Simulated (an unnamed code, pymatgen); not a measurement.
# Indexing a powder pattern

Radiation: neutrons of λ = 1.494 Å. One phase. Its formula is Rh0.6Os0.4Fe3C. Its calculated density is 9.49 g/cm³.

The pattern is calculated, not measured: kinematic powder neutron diffraction, constant wavelength, bound coherent scattering lengths of natural elements, Lorentz factor 1/(sin² θ cos θ), nuclear scattering alone (pymatgen; no thermal factor). Listed are lines of intensity 0.5 or more between 0° and 115°.

2θ in degrees (relative intensity): 22.578 (13), 32.144 (4.7), 39.640 (75), 46.099 (90), 51.919 (11), 57.308 (3.5), 67.242 (100), 71.929 (8.6), 76.494 (2.3), 80.973 (76), 85.397 (50), 89.793 (5.4), 94.188 (3.8), 103.081 (33), 107.636 (10), 112.310 (2.7)

**Task.** Index the lines, give the cell and say what the absences tell of the space group.

Take 1/d² = (2 sin θ/λ)² for each line. The values are whole multiples N of one number, 0.068677 Å⁻², so the metric is cubic with N = h² + k² + l².

| 2θ (°) | 1/d² (Å⁻²) | N | hkl | a = d√N (Å) |
| --- | --- | --- | --- | --- |
| 22.578 | 0.06867 | 1 | 100 | 3.8159 |
| 32.144 | 0.13735 | 2 | 110 | 3.8159 |
| 39.640 | 0.20603 | 3 | 111 | 3.8159 |
| 46.099 | 0.27471 | 4 | 200 | 3.8158 |
| 51.919 | 0.34339 | 5 | 210 | 3.8159 |
| 57.308 | 0.41207 | 6 | 211 | 3.8158 |
| 67.242 | 0.54942 | 8 | 220 | 3.8159 |
| 71.929 | 0.61809 | 9 | 221, 300 | 3.8159 |
| 76.494 | 0.68677 | 10 | 310 | 3.8159 |
| 80.973 | 0.75545 | 11 | 311 | 3.8159 |
| 85.397 | 0.82413 | 12 | 222 | 3.8159 |
| 89.793 | 0.89281 | 13 | 320 | 3.8159 |
| 94.188 | 0.96148 | 14 | 321 | 3.8159 |
| 103.081 | 1.09884 | 16 | 400 | 3.8159 |
| 107.636 | 1.16752 | 17 | 322, 410 | 3.8159 |
| 112.310 | 1.23620 | 18 | 411, 330 | 3.8159 |

Cell: a = 3.8159 Å; volume 55.6 Å³.

In the true structure no condition holds for general hkl: the lattice is primitive. The space group sets no further condition on zones or rows. Absences alone leave P23, Pm-3, P432, P-43m and Pm-3m; intensities must choose among them.

Z = ρV/(1.6605 M) = 9.49 × 55.6/(1.6605 × 317.38) = 1.00, so Z = 1.

Structure used (Rh0.6Os0.4Fe3C, Pm-3m (no. 221)):

```
site   atom    x    y    z  occupancy
  1a  Rh/Os    0    0    0    0.6/0.4
  3c     Fe  1/2    0  1/2          1
  1b      C  1/2  1/2  1/2          1
```

A made-up structure: cell and coordinates come from a PBE relaxation of a made-up starting structure. For this simulation it was changed by hand, without relaxation: Os replaces 0.4 of the Rh.

Wall times of the underlying runs (Fe3RhC), all on 4 threads of Arm Neoverse V2, shared host:

| program | run | level | atoms | k-mesh | cutoff | wall time |
| --- | --- | --- | --- | --- | --- | --- |
| pymatgen | neutron powder pattern | – | – | – | – | 1.2 s |
| unnamed code | cell relaxation | PBE, spin-polarised | 5 | 7×7×7 | 420 eV | 15 s |

[Logs are printed without paths, hosts, clocks, repeated set-up lines and the standing remarks that a program may print on its own settings, such as how far it seeks lower states.]

[A formula made up here can match a known compound.]
